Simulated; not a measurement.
**Se_N (+1) in a 54-atom cell of GaN (F-43m)**

Wanted: the geometry of Se_N at charge +1 in GaN (F-43m), and the states that it brings. We take a cell of 54 host atoms with 1 N taken out and 1 Se put in.

Calculated with an electronic-structure code; plane-wave PAW DFT, r2SCAN; relaxation and single points of a defect supercell at fixed charge in a uniform background.

## Step 1: Starting point

The cell holds 54 atoms: 27 Ga, 26 N and 1 Se. Its edges and angles: a = 9.542 Å, b = 9.542 Å, c = 9.542 Å, α = 60.0°, β = 60.0°, γ = 60.0°. It derives from GaN (space group F-43m). Nearest the centre at fractional (0.417, 0.417, 0.417): Se28 at 0.00 Å, Ga45 at 1.95 Å, Ga33 at 1.95 Å, Ga29 at 1.95 Å, Ga27 at 1.95 Å, N46 at 3.18 Å, N34 at 3.18 Å, N44 at 3.18 Å. The cell carries charge +1.

As a file:

```xyz
54
Lattice="0.0000 6.7473 6.7473 6.7473 0.0000 6.7473 6.7473 6.7473 0.0000" Properties=species:S:1:pos:R:3 pbc="T T T"
Ga    0.0000    0.0000    0.0000
N     1.1245    1.1245    1.1245
Ga    2.2491    2.2491    0.0000
N     3.3736    3.3736    1.1245
Ga    4.4982    4.4982    0.0000
N     5.6227    5.6227    1.1245
Ga    2.2491    0.0000    2.2491
N     3.3736    1.1245    3.3736
Ga    4.4982    2.2491    2.2491
N     5.6227    3.3736    3.3736
Ga    6.7473    4.4982    2.2491
N     7.8718    5.6227    3.3736
Ga    4.4982    0.0000    4.4982
N     5.6227    1.1245    5.6227
Ga    6.7473    2.2491    4.4982
N     7.8718    3.3736    5.6227
Ga    8.9964    4.4982    4.4982
N    10.1209    5.6227    5.6227
Ga    0.0000    2.2491    2.2491
N     1.1245    3.3736    3.3736
Ga    2.2491    4.4982    2.2491
N     3.3736    5.6227    3.3736
Ga    4.4982    6.7473    2.2491
N     5.6227    7.8718    3.3736
Ga    2.2491    2.2491    4.4982
N     3.3736    3.3736    5.6227
Ga    4.4982    4.4982    4.4982
Se    5.6227    5.6227    5.6227
Ga    6.7473    6.7473    4.4982
N     7.8718    7.8718    5.6227
Ga    4.4982    2.2491    6.7473
N     5.6227    3.3736    7.8718
Ga    6.7473    4.4982    6.7473
N     7.8718    5.6227    7.8718
Ga    8.9964    6.7473    6.7473
N    10.1209    7.8718    7.8718
Ga    0.0000    4.4982    4.4982
N     1.1245    5.6227    5.6227
Ga    2.2491    6.7473    4.4982
N     3.3736    7.8718    5.6227
Ga    4.4982    8.9964    4.4982
N     5.6227   10.1209    5.6227
Ga    2.2491    4.4982    6.7473
N     3.3736    5.6227    7.8718
Ga    4.4982    6.7473    6.7473
N     5.6227    7.8718    7.8718
Ga    6.7473    8.9964    6.7473
N     7.8718   10.1209    7.8718
Ga    4.4982    4.4982    8.9964
N     5.6227    5.6227   10.1209
Ga    6.7473    6.7473    8.9964
N     7.8718    7.8718   10.1209
Ga    8.9964    8.9964    8.9964
N    10.1209   10.1209   10.1209
```

Known beforehand: the electronic dielectric constant, 6.00, and the static one, 10.56, computed on the host (DFPT, PBEsol, on the r2SCAN cell), and a cell off the functional's own equilibrium shifts the ionic part.

The cell's shortest repeat is 9.5 Å.

## Step 2: Geometry, r2SCAN

Each atom starts 0.05 Å or so off its site in a random direction: a symmetric start keeps its symmetry, and would miss off-centre moves and Jahn–Teller distortions. Forces are taken on a 2×2×2 shifted mesh. The cell holds 1 electron fewer than the neutral one, with a uniform background that keeps it neutral on the whole.

Contents of qp1.relax/input.yaml:

```yaml
crystal:
  lattice:
    - [0.0, 2.24909694, 2.24909694]
    - [2.24909694, 0.0, 2.24909694]
    - [2.24909694, 2.24909694, 0.0]
  atoms:
    - { symbol: Ga, position: [0.0, 0.0, 0.0] }
    - { symbol: "N", position: [0.25, 0.25, 0.25] }
  supercell: [3, 3, 3]
  defects: [{ substitution: { at: 27, symbol: Se } }]
total_charge: 1
basis:
  ecutwfc: 500
  xc_grid: 2
hamiltonian:
  xc: r2scan
  pseudopotentials: { kind: paw, paw: { folder: soft_1 } }
kpoints:
  mp_grid: { grid: [2, 2, 2], shift: [0.5, 0.5, 0.5] }
scf:
  occupations: { method: fixed }
  max_iter: 60
output:
  forces: true
  charged_corrections: { epsilon: 6.0, static_epsilon: 10.56 }
relax:
  f_tol: 0.02
  max_steps: 80
  random_displacement: { amplitude: 0.05, seed: 2470 }
checkpoint:
  write: "../qp1.relax.run"
  compress: false
  write_wavefunctions: true
  write_every: 100000
```

Run with:

```sh
$ dft run input.yaml --threads 8 --pin off --max-ram 15073MiB --backend cpu --events-out ev --progress --plain --runs-dir out
```

Numbers of over 12 decimals in the logs are rounded to 6 here.

The log of the run:

```text
[... repeated set-up lines and file paths are left out, and long positions are rounded to six places ...]
Engine: dft, x86_64-unknown-linux-gnu
Pseudopotentials: kind: paw
Pseudopotential: Ga, paw, valence charge 13, recommended cutoff 500 eV (meta_gga), soft_1/Ga.paw
Pseudopotential: N, paw, valence charge 5, recommended cutoff 500 eV (meta_gga), soft_1/N.paw
Pseudopotential: Se, paw, valence charge 16, recommended cutoff 500 eV (meta_gga), soft_1/Se.paw
Functional definition: r2SCAN
  parameter k0 = 0.174
  parameter k1 = 0.065
  parameter a1 = 4.9479
  exchange = r2scan_x(k0 = k0, k1 = k1, a1 = a1)
  correlation = r2scan_c
Crystal: 54 atoms, lattice volume = 614.353 Å³
Basis set: ecut = 500 eV, 15593 PW (Γ), exchange–correlation on 144×144×144 points (8 copies of the dense FFT grid, shifted against one another)
Bands: 302, of which v1, the nominal top of the filled ones, is band 248 counted from 1 (247 counted from 0)
Symmetry: 1 space group operations
k-points: 4 of 8 (time reversal used)
Non-local potential: Ga, projectors of the file, l = 0: 2, l = 1: 2, l = 2: 3, l = 3: 1
Non-local potential: N, projectors of the file, l = 0: 2, l = 1: 2, l = 2: 1
Non-local potential: Se, projectors of the file, l = 0: 2, l = 1: 2, l = 2: 3, l = 3: 1
PAW form: soft (Blöchl's): semilocal exchange-correlation on the pseudo side does not see the compensation charge
PAW frozen core: Ga, regenerated for the run's functional (the file was generated under x = pbe(κ = 0.804, μ = 0.219515), c = pbe(β = 0.066725))
PAW frozen core: N, regenerated for the run's functional (the file was generated under x = pbe(κ = 0.804, μ = 0.219515), c = pbe(β = 0.066725))
PAW frozen core: Se, regenerated for the run's functional (the file was generated under x = pbe(κ = 0.804, μ = 0.219515), c = pbe(β = 0.066725))
PAW one-centre angular grid: Ga, 590 points (default); XC on 160 Gauss nodes
PAW one-centre angular grid: N, 302 points (default); XC on 160 Gauss nodes
PAW one-centre angular grid: Se, 590 points (default); XC on 160 Gauss nodes
Initial density: superposition of atomic densities (chi_scale 0.1, normalization cell, long waves kept (reshape's long-wave potential 0.05 eV rms))
Initial wavefunctions: pseudopotential atomic-orbital guess
Functional: x = r2scan, c = r2scan; τ floored in thin density (d = 2e-4 eV/Å³)
SCF iter   1: F=—  HF=-117871.632022 eV  |F-HF|=—  |Δ(HF+E_count)|=         —  Δρ=1.21e-1  dr2=7.15e1  dr2_τ=7.59e0  ethr=3.10e-3  ⟨swp⟩=4.2  Hψ=3219  notcnv=0  defer=203
preconditioner: auto → Resta (q_TF=auto, 2.633 Å⁻¹)  ε∞=4.3  [insulator: Δε(μ)=3.429 eV  Ē_g=18.049 eV  n_scr=168 (ndim 8)  ℏωp=33.0 eV  f_vac=0.000  ε∞_Penn≈4.3]
SCF iter   2: F=—  HF=-117855.816068 eV  |F-HF|=—  |Δ(HF+E_count)|=    1.58e1  Δρ=5.33e-2  dr2=9.85e0  dr2_τ=1.03e0  ethr=3.10e-3  ⟨swp⟩=3.0  Hψ=2318  notcnv=0  defer=207
SCF iter   3: F=—  HF=-117856.407503 eV  |F-HF|=—  |Δ(HF+E_count)|=   5.91e-1  Δρ=1.84e-2  dr2=1.62e0  dr2_τ=1.06e-1  ethr=1.99e-3  ⟨swp⟩=2.0  Hψ=1341  notcnv=0  defer=199
SCF iter   4: F=—  HF=-117856.297860 eV  |F-HF|=—  |Δ(HF+E_count)|=   1.10e-1  Δρ=4.20e-3  dr2=6.23e-2  dr2_τ=3.09e-3  ethr=3.26e-4  ⟨swp⟩=3.0  Hψ=1993  notcnv=0  defer=208
SCF iter   5: F=—  HF=-117856.342827 eV  |F-HF|=—  |Δ(HF+E_count)|=   4.50e-2  Δρ=1.57e-3  dr2=1.47e-2  dr2_τ=1.65e-3  ethr=1.26e-5  ⟨swp⟩=3.0  Hψ=2013  notcnv=0  defer=208
SCF iter   6: F=—  HF=-117856.336234 eV  |F-HF|=—  |Δ(HF+E_count)|=   6.59e-3  Δρ=3.69e-4  dr2=8.76e-4  dr2_τ=3.69e-5  ethr=2.96e-6  ⟨swp⟩=2.0  Hψ=2009  notcnv=0  defer=208
SCF iter   7: F=—  HF=-117856.336488 eV  |F-HF|=—  |Δ(HF+E_count)|=   2.54e-4  Δρ=1.29e-4  dr2=7.53e-5  dr2_τ=6.63e-6  ethr=1.77e-7  ⟨swp⟩=2.0  Hψ=2205  notcnv=0  defer=208
SCF iter   8: F=—  HF=-117856.336515 eV  |F-HF|=—  |Δ(HF+E_count)|=   2.68e-5  Δρ=5.58e-5  dr2=1.65e-5  dr2_τ=9.83e-7  ethr=2.02e-9  ⟨swp⟩=4.0  Hψ=4200  notcnv=0
SCF iter   9: F=-117856.336518 eV  HF=-117856.336519 eV  |F-HF|=1.34e-6  |Δ(HF+E_count)|=   4.58e-6  Δρ=1.84e-5  dr2=2.12e-6  dr2_τ=1.47e-7  ethr=2.02e-9  ⟨swp⟩=4.0  Hψ=3750  notcnv=0
SCF 1 converged in 9 iterations: F = -117856.336518 eV  dr2 = 2.12e-6
  greatest PAW one-centre occupation: 1.000 electrons in one spin orbital (limit 2), on the Se atom at site 27 (counted from 0), in its partial waves of l = 2
relax step   1: F+E_penalty+E_count = -117856.33651815 eV  Δ(F+E_penalty+E_count) = +0.000e0 eV  max|allowed force component| = 8.198e0 eV/Å  Δτ_max = 0.0000 Å  (9 SCF iters, dr2 threshold 1.00e-5 eV, accepted)
[... the SCF cycles and remarks between the steps are left out from here to the last step ...]
relax step   2: F+E_penalty+E_count = -117862.56362988 eV  Δ(F+E_penalty+E_count) = -6.227e0 eV  max|allowed force component| = 2.852e0 eV/Å  Δτ_max = 0.1949 Å  (7 SCF iters, dr2 threshold 1.00e-4 eV, accepted)
relax step   3: F+E_penalty+E_count = -117864.25884199 eV  Δ(F+E_penalty+E_count) = -1.695e0 eV  max|allowed force component| = 2.642e-1 eV/Å  Δτ_max = 0.1907 Å  (7 SCF iters, dr2 threshold 1.00e-4 eV, accepted)
relax step   4: F+E_penalty+E_count = -117864.31275456 eV  Δ(F+E_penalty+E_count) = -5.391e-2 eV  max|allowed force component| = 6.334e-2 eV/Å  Δτ_max = 0.0256 Å  (6 SCF iters, dr2 threshold 4.36e-6 eV, accepted)
SCF iter   1: F=—  HF=-117864.314507 eV  |F-HF|=—  |Δ(HF+E_count)|=         —  Δρ=3.85e-4  dr2=6.82e-4  dr2_τ=3.83e-3  ethr=2.05e-6  ⟨swp⟩=4.0  Hψ=2736  notcnv=0  defer=208
SCF iter   2: F=—  HF=-117864.314825 eV  |F-HF|=—  |Δ(HF+E_count)|=   3.18e-4  Δρ=2.06e-4  dr2=1.84e-4  dr2_τ=2.33e-6  ethr=1.37e-7  ⟨swp⟩=2.0  Hψ=2294  notcnv=0  defer=205
SCF iter   3: F=—  HF=-117864.314801 eV  |F-HF|=—  |Δ(HF+E_count)|=   2.35e-5  Δρ=4.42e-5  dr2=1.11e-5  dr2_τ=1.47e-6  ethr=3.71e-8  ⟨swp⟩=2.0  Hψ=2007  notcnv=0  defer=193
SCF iter   4: F=—  HF=-117864.314769 eV  |F-HF|=—  |Δ(HF+E_count)|=   3.27e-5  Δρ=1.43e-5  dr2=1.03e-6  dr2_τ=8.90e-8  ethr=2.24e-9  ⟨swp⟩=2.0  Hψ=2007  notcnv=0  defer=193
SCF iter   5: F=—  HF=-117864.314769 eV  |F-HF|=—  |Δ(HF+E_count)|=   1.38e-7  Δρ=6.64e-6  dr2=2.82e-7  dr2_τ=8.83e-9  ethr=2.09e-10  ⟨swp⟩=2.0  Hψ=1965  notcnv=0  defer=193
SCF iter   6: F=-117864.314769 eV  HF=-117864.314769 eV  |F-HF|=3.23e-8  |Δ(HF+E_count)|=   1.19e-8  Δρ=2.31e-6  dr2=4.20e-8  dr2_τ=4.92e-9  ethr=2.02e-11  ⟨swp⟩=4.0  Hψ=3714  notcnv=0
SCF 5 converged in 6 iterations: F = -117864.314769 eV  dr2 = 4.20e-8
relax step   5: F+E_penalty+E_count = -117864.31476864 eV  Δ(F+E_penalty+E_count) = -2.014e-3 eV  max|allowed force component| = 7.607e-3 eV/Å  Δτ_max = 0.0042 Å  (6 SCF iters, accepted)
NSCF: frozen V_eff on 4 k-points
the band table was solved once a step of the walk had ended and its energy, with any forces and stress, was formed, with the checks that follow a solve (4681 applications of the Hamiltonian). They found nothing against the state; [...]
iter 1 solved again at ethr=8.47e-12 eV; its pass at ethr=3.10e-3 eV (dr2=4.20e-8 eV) is discarded
SCF iter   1: F=—  HF=-117864.314769 eV  |F-HF|=—  |Δ(HF+E_count)|=         —  Δρ=2.31e-6  dr2=4.20e-8  dr2_τ=4.91e-9  ethr=8.47e-12  ⟨swp⟩=1.0  Hψ=3364  notcnv=0
SCF iter   2: F=-117864.314769 eV  HF=-117864.314769 eV  |F-HF|=4.95e-10  |Δ(HF+E_count)|=   7.92e-9  Δρ=1.07e-6  dr2=1.17e-8  dr2_τ=5.50e-10  ethr=8.46e-12  ⟨swp⟩=3.8  Hψ=3217  notcnv=0
SCF 6 converged in 2 iterations: F = -117864.314769 eV  dr2 = 1.17e-8
NSCF: frozen V_eff on 4 k-points
the band table was solved once a step of the walk had ended and its energy, with any forces and stress, was formed, with the checks that follow a solve (3605 applications of the Hamiltonian). They found nothing against the state; [...]
SCF converged after 2 iterations
Free energy (F): -117864.314769 eV
Harris-Foulkes:  -117864.314769 eV  (|F-HF|=4.95e-10)
Internal energy: -117864.314769 eV  (E = F + TS)
E sigma→0 (E₀):  -117864.314769 eV
Fermi energy:    9.733623 eV
--- Per-component energies (eV) ---
  E_band       = -641.736272
  E_kinetic    = 6487.039495
  E_local      = -40075.361552  (includes V_loc(G=0)·N_el)
  E_nonlocal   = -1824.360831
  E_hartree    = 25368.702048
  E_xc         = -3151.144066
  E_vxc        = -3795.698997  (∫ρ·V_xc dr)
  E_paw        = -59825.179366  (= ΣΔE_a)
  E_vpaw       = -12376.623040  (= ΣTr[D̂ρ^β])
  E_aug_tail   = 0.000544  (compensation charges beyond the density's cutoff)
  E_vtau       = 205.864720  (kinetic-family band-sum trace: ∫τ·v_τ [+ j·A + Jᵃ·Aᵃ] dr)
  E_ewald      = -44823.844832
  E_core_change = -20.166209  (= ΣΔE_core)
  E_smearing   = -0.000000  (= −TS)
  E_closure    = 0.000000  (closes the sum)
  E_deformation_potential = 18.432533  (in the stress; not in F)
  Σ components = -117864.314769   (vs F -117864.314769, Δ=0.00e0)
--- Forces (eV/Å), atoms counted from 1 ---
  atom   1  Ga     0.00015783    -0.00000009     0.00021129
  atom   2  N     -0.00134269    -0.00092877    -0.00088471
  [... 24 atoms left out ...]
  atom  27  Ga    -0.00708973    -0.00649640    -0.00707457
  atom  28  Se    -0.00107760     0.00038606     0.00057524
  atom  29  Ga     0.00727698     0.00697646    -0.00755742
  atom  30  N     -0.00555425    -0.00525146     0.00019920
  [... 2 atoms left out ...]
  atom  33  Ga     0.00704711    -0.00704737     0.00641874
  atom  34  N     -0.00515319    -0.00031497    -0.00540871
  [... 5 atoms left out ...]
  atom  40  N      0.00572617    -0.00523976    -0.00016069
  [... 3 atoms left out ...]
  atom  44  N      0.00527368    -0.00018285    -0.00495473
  atom  45  Ga    -0.00651344     0.00661181     0.00673436
  atom  46  N      0.00025859    -0.00521405    -0.00487079
  [... 8 atoms left out ...]
  max |Σ_I F_I| component: 2.68e-3 eV/Å
--- Charged-cell corrections in eV (Makov–Payne, q = +1.000 e, ε = 10.560) ---
  F (periodic)     = -117864.314769  (uncorrected; the corrections below are reported, never added to it)
  E_corr1          = +0.231646  (monopole, q²α_M/2εL)
  F Makov-Payne    = -117864.083123  (F + E_corr1; no measured alignment; for a localised charge, not one spread in a band: unchecked)
  no potential alignment in this run, which stands beside a crystal: run the host's input off dft write-host-input, and read the two finished runs by dft place-levels (neither reads a slab, a wire or a sheet, whose cell leaves a vacuum)
--- Band table (eV) ---
  k-point 0: bands = ["-37.8738", "-37.8728", "-37.8728", "-37.8605", [... 294 left out ...] "19.2196", "19.2745", "19.5166", "20.2543"]
  k-point 1: bands = ["-37.8738", "-37.8728", "-37.8728", "-37.8605", [... 294 left out ...] "18.8835", "18.9698", "19.3006", "19.6438"]
  [... further k-points left out ...]
--- Relaxed structure (5 steps of the walk, 5 accepted, 0 SCFs on fresh bases) ---
  F+E_penalty+E_count = -117864.31476864 eV   max|allowed force component| = 7.607e-3 eV/Å
  atoms:
    - { symbol: Ga, position: [-0.000682, -0.000123, -0.000120] }
    - { symbol: N, position: [0.082849, 0.083409, 0.083410] }
    [... 24 atoms left out ...]
    - { symbol: Ga, position: [0.318619, 0.319187, 0.319172] }
    - { symbol: Se, position: [0.416096, 0.416671, 0.416655] }
    - { symbol: Ga, position: [0.318634, 0.319193, 0.709112] }
    - { symbol: N, position: [0.416860, 0.417424, 0.753953] }
    [... 2 atoms left out ...]
    - { symbol: Ga, position: [0.318639, 0.709133, 0.319172] }
    - { symbol: N, position: [0.416864, 0.753965, 0.417414] }
    [... 5 atoms left out ...]
    - { symbol: N, position: [0.753413, 0.077893, 0.417406] }
    [... 3 atoms left out ...]
    - { symbol: N, position: [0.753412, 0.417404, 0.077896] }
    - { symbol: Ga, position: [0.708568, 0.319184, 0.319186] }
    - { symbol: N, position: [0.753398, 0.417420, 0.417416] }
    [... 8 atoms left out ...]
```

It took 2.9 min on 8 threads of Intel Xeon Platinum 8259CL at 2.50GHz (Skylake/Cascade Lake), shared host; peak memory 5.6 GiB.

Step by step:

```csv
step,energy less that of the first step (eV),largest force component (eV/Å)
1,0.0000,8.1976
2,-6.2271,2.8520
3,-7.9223,0.2642
4,-7.9762,0.0633
5,-7.9783,0.0076
```

The atoms that moved most (Å, from the sites as typed, ahead of the random displacement, the mean shift of all atoms taken out):

| atom | dx | dy | dz | length |
| --- | --- | --- | --- | --- |
| Ga27 | -0.191 | -0.191 | -0.191 | 0.331 |
| Ga33 | 0.191 | -0.191 | 0.191 | 0.331 |
| Ga45 | -0.191 | 0.191 | 0.191 | 0.331 |
| Ga29 | 0.191 | 0.191 | -0.191 | 0.331 |
| N32 | -0.010 | -0.032 | 0.032 | 0.046 |
| N34 | 0.032 | 0.010 | 0.032 | 0.046 |
| N40 | -0.032 | 0.032 | -0.010 | 0.046 |
| N30 | 0.032 | 0.032 | 0.010 | 0.046 |

The largest force component ends at 0.0076 eV/Å, within the tolerance of 0.02 eV/Å. The energy fell by 7.98 eV, counted from the randomly displaced start.

Neighbours of Se28 at the end:

```
atom  distance (Å)
Ga27         2.278
Ga29         2.279
Ga33         2.279
Ga45         2.279
 N10         3.225
 N26         3.225
 N22         3.225
 N16         3.225
 N12         3.226
 N44         3.226
 N32         3.226
 N24         3.226
 N40         3.226
 N34         3.226
 N30         3.226
 N46         3.226
```

(Continued in part 2 of 2.)

[Logs are printed without paths, hosts, clocks, repeated set-up lines and the standing remarks that a program may print on its own settings, such as how far it seeks lower states.]

[Hosts, paths, dates, database ids (printed as entryN), source tags and the programs' standing remarks are cut or masked in the printed files.]

[A defect's name tells the site on which it was built; relaxed atoms can leave that site.]

[For some hosts the program warned that the k-mesh of the response run may be too coarse for force constants and the static dielectric constant; such warnings are not shown here.]
